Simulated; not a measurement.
# WSi2N4/WSi2N4 (MoSi2N4 type bilayer): the gap up the ladder of methods, part 2 of 2

Aim: the gap of WSi2N4/WSi2N4 (MoSi2N4 type bilayer) at several levels of theory on one structure, with the time that each takes.

Density functionals, hybrids and G0W0, plane waves, PAW. Known limits of the many-body steps: finite bands, screening cutoff and k mesh; no spin-orbit coupling in G0W0.

So far. Step 3 (PBEsol+SOC on the 9×9×1 mesh): Over mesh and listed points the gap is 2.040 eV, from k = Γ to k = (0.333, 0.333, 0.000). The least direct gap found is 2.221 eV, at k = (0.333, 0.333, 0.000). PBEsol+SOC against PBEsol: 2.040 − 2.054 = −0.014 eV, with the same mesh, set of files (read in its fully relativistic form for the spin-orbit run) and cutoff, and both edges at the same k points.

## Step 5: G0W0@PBEsol, 9×9×1 mesh, 611 empty bands, screening to 75 eV, PAW set soft_1 files

G0W0 replaces the xc potential by a self-energy built once from the orbitals of the start. Levels are corrected in the window of bands that the input names, at points of the mesh.

This step: G0W0 on PBEsol, plane waves, PAW; PAW set soft_1.

File input.yaml:

```yaml
crystal:
  lattice:
    - [2.8823017228, 0.0, 0.0]
    - [-1.4411508614, 2.4961465133, 0.0]
    - [0.0, 0.0, 57.6]
  atoms:
    - { symbol: W, position: [0.0, 0.0, 0.4113375034] }
    - { symbol: "N", position: [0.3333333333, 0.6666666667, 0.4328991526] }
    - { symbol: "N", position: [0.3333333333, 0.6666666667, 0.3897601813] }
    - { symbol: Si, position: [0.3333333333, 0.6666666667, 0.4630005138] }
    - { symbol: Si, position: [0.3333333333, 0.6666666667, 0.3596381681] }
    - { symbol: "N", position: [0.6666666667, 0.3333333333, 0.4717574588] }
    - { symbol: "N", position: [0.6666666667, 0.3333333333, 0.3508165489] }
    - { symbol: W, position: [0.3333333333, 0.6666666667, 0.5886624966] }
    - { symbol: "N", position: [0.0, 0.0, 0.6102398187] }
    - { symbol: "N", position: [0.0, 0.0, 0.5671008474] }
    - { symbol: Si, position: [0.0, 0.0, 0.6403618319] }
    - { symbol: Si, position: [0.0, 0.0, 0.5369994862] }
    - { symbol: "N", position: [0.6666666667, 0.3333333333, 0.6491834511] }
    - { symbol: "N", position: [0.6666666667, 0.3333333333, 0.5282425412] }
  periodic: [true, true, false]
kpoints:
  mp_grid: { grid: [9, 9, 1] }
hamiltonian:
  xc: pbesol
  pseudopotentials: { kind: paw, paw: { folder: soft_1 }, xc_functional: pbe }
scf:
  occupations: { method: fixed }
  convergence: { dr2_threshold: 1.0e-10 }
gw:
  n_empty_bands: 611
  ecut_chi: 75.0
  qp_bands: [v4, c4]
  qp_kpoints: band_edges
  screening: { model: contour_deformation }
```

On the command line:

```bash
> dft run input.yaml --threads 3 --pin off --max-ram 92160MiB --backend cuda --events-out ev --progress --plain --runs-dir out --devices 1 --max-vram 13GiB
```

Numbers of over 12 decimals in the logs are rounded to 6 here.

What it wrote:

```text
GPUs: using 1 of 1 available (devices: 1).
[...]
GPU FFT provider: cuFFT
GPU libraries: cuBLAS 13.8.2, cuFFT 12.4.0, cuSOLVER 12.3.4
Crystal: 14 atoms, lattice volume = 414.412 Å³
Basis set: ecut = 420 eV, 8101 PW (Γ)
Bands: 56, of which v1, the nominal top of the filled ones, is band 42 counted from 1 (41 counted from 0)
Symmetry: 12 space group operations
[...]
k-points: 12 of 81
[...]
0    46     -2.2192   -15.1966    -3.7943   -19.9934  0.7748    -1.2005    -1.2167  root
[...]
11    43     -3.0862   -16.7192    -3.3206   -20.9084  0.7832    -2.2083    -2.2176  root
    11    44     -3.0862   -16.7192    -3.3206   -20.9084  0.7832    -2.2083    -2.2176  root
    11    45     -0.4146   -14.0496    -4.9320   -19.9505  0.7656     0.5789     0.5543  root
    11    46     -0.4146   -14.0496    -4.9320   -19.9505  0.7656     0.5789     0.5543  root
[key lines of the parts left out:]
SCF converged after 14 iterations
Free energy (F): -26044.106886 eV
Fermi energy:    -5.140444 eV
```

Elapsed: 3.6 min, on 1 × NVIDIA H100 80GB HBM3 (shared by 6 runs) with 3 threads of AMD EPYC 7R13 (Zen 3), shared host; peak memory 3.2 GiB; 6.6 min of CPU time.

This step gave:

```yaml
bands_summed: 653
plane_waves_in_the_screening_matrix: 573
g0w0_gap_over_the_corrected_points: 2.886 eV
k_of_the_valence_top: 0, 0, 0
k_of_the_conduction_bottom: 0.3333, 0.3333, 0
starting_gap_on_the_mesh: 2.054 eV
z_at_the_valence_top: 0.7813
z_at_the_conduction_bottom: 0.7832
least_direct_g0w0_gap_over_the_corrected_points: 3.239 eV
```

Over 9 of 12 irreducible mesh points the G0W0 gap is 2.886 eV, from k = Γ to k = (0.333, 0.333, 0.000). The PBEsol gap of this run on the mesh is 2.054 eV. The two states that bound the G0W0 gap lie that far apart at the start, so the correction of the gap is 2.886 − 2.054 = +0.832 eV.

## Step 6: All levels together

Each gap is the least one over the points named; times are wall times on shared hosts, not benchmarks. A G0W0 time includes the run's own self-consistent start. Runs with listed points see these and the mesh alone, so an edge that moves elsewhere is missed. Rows marked * are further runs, not shown as steps, whose inputs differ from the G0W0 step on the same start in the columns given; solver thresholds can differ too.

```csv
level,mesh,"files, cutoff","bands summed, screening",points,gap (eV),valence top,conduction bottom,least direct gap (eV),time
PBEsol,9×9×1,"soft_1 PAW, 420 eV",-,mesh and path,2.054,Γ,"(0.333, 0.333, 0.000)",2.427,13 s
PBEsol+SOC,9×9×1,"soft_1 PAW, 420 eV",-,mesh and listed points,2.040,Γ,"(0.333, 0.333, 0.000)",2.221,13 s
HSE06,9×9×1,"soft_1 PAW, 420 eV",-,mesh and listed points,2.651,Γ,"(0.333, 0.333, 0.000)",3.021,66 s
G0W0@PBEsol*,9×9×1,"soft_1 PAW, 420 eV","289, 41 eV",9 of 12 irreducible mesh points,2.929,Γ,"(0.333, 0.333, 0.000)",3.255,70 s
G0W0@PBEsol,9×9×1,"soft_1 PAW, 420 eV","653, 75 eV",9 of 12 irreducible mesh points,2.886,Γ,"(0.333, 0.333, 0.000)",3.239,3.6 min
```

## Step 7: Outcome

| Item | Value |
| --- | --- |
| PBEsol, over mesh and path | 2.054 eV |
| PBEsol+SOC, over mesh and listed points | 2.040 eV |
| HSE06, over mesh and listed points | 2.651 eV |
| G0W0@PBEsol (653 bands, 9×9×1), over 9 of 12 irreducible mesh points | 2.886 eV |
| known limits | finite bands, screening cutoff and k mesh; no spin-orbit coupling in G0W0 |

In words: The rows run from 2.040 eV (PBEsol+SOC) to 2.929 eV (G0W0@PBEsol (289 bands, 9×9×1)). They differ in bands and screening cutoff of G0W0 and the points over which the gap was sought as well as in level, so only pairs that share these are like for like. PBEsol+SOC against PBEsol: 2.040 − 2.054 = −0.014 eV, with the same mesh, set of files (read in its fully relativistic form for the spin-orbit run) and cutoff, and both edges at the same k points. The spin-orbit run sees mesh and listed points alone, so its gap is an upper bound: the coupling can move an edge off these points, and the change over the zone, its sign included where it is small, is not known. HSE06 against PBEsol: 2.651 − 2.054 = +0.597 eV, with the same mesh, files and cutoff, and both edges at the same k points. G0W0@PBEsol (653 bands, 9×9×1) moves the gap of its own start on the mesh by 2.886 − 2.054 = +0.832 eV, between the same two levels. Both edges that PBEsol shows over mesh and path lie at k points where levels were corrected. Levels at other points were not corrected, so a lower G0W0 gap elsewhere in the zone is not ruled out. What spin-orbit coupling does to the G0W0 levels was not computed, so no sum with the G0W0 gap is formed. For G0W0@PBEsol: from 289 bands and 41 eV to 653 bands and 75 eV the gap moves by 2.886 − 2.929 = −0.043 eV; bands and screening cutoff rise together, so their parts are not told apart. Two runs can't test a law of convergence, so the limit is not known. The G0W0 runs are scalar-relativistic. No pair of G0W0 runs that differ in the mesh alone is shown (9×9×1 is a supercell whose nearest images lie 26 Å apart), so the error from the mesh is not known here. G0W0 is shown with one set of atomic data (soft_1 PAW), so the error from the files is not known here.

[Paths, hosts, dates, memory and timing lines, banners, echoed tables and standing remarks are left out of the program output.]

[Logs are printed without paths, hosts, clocks, repeated set-up lines and the standing remarks that a program may print on its own settings, such as how far it seeks lower states.]

[Runs of the session that timed out or met a known fault of the program may be left out.]

[Cells called generated may have been cut or substituted from an entry of the Crystallography Open Database or the Materials Project.]

[Hosts, paths, dates, database ids (printed as entryN), source tags and the programs' standing remarks are cut or masked in the printed files.]
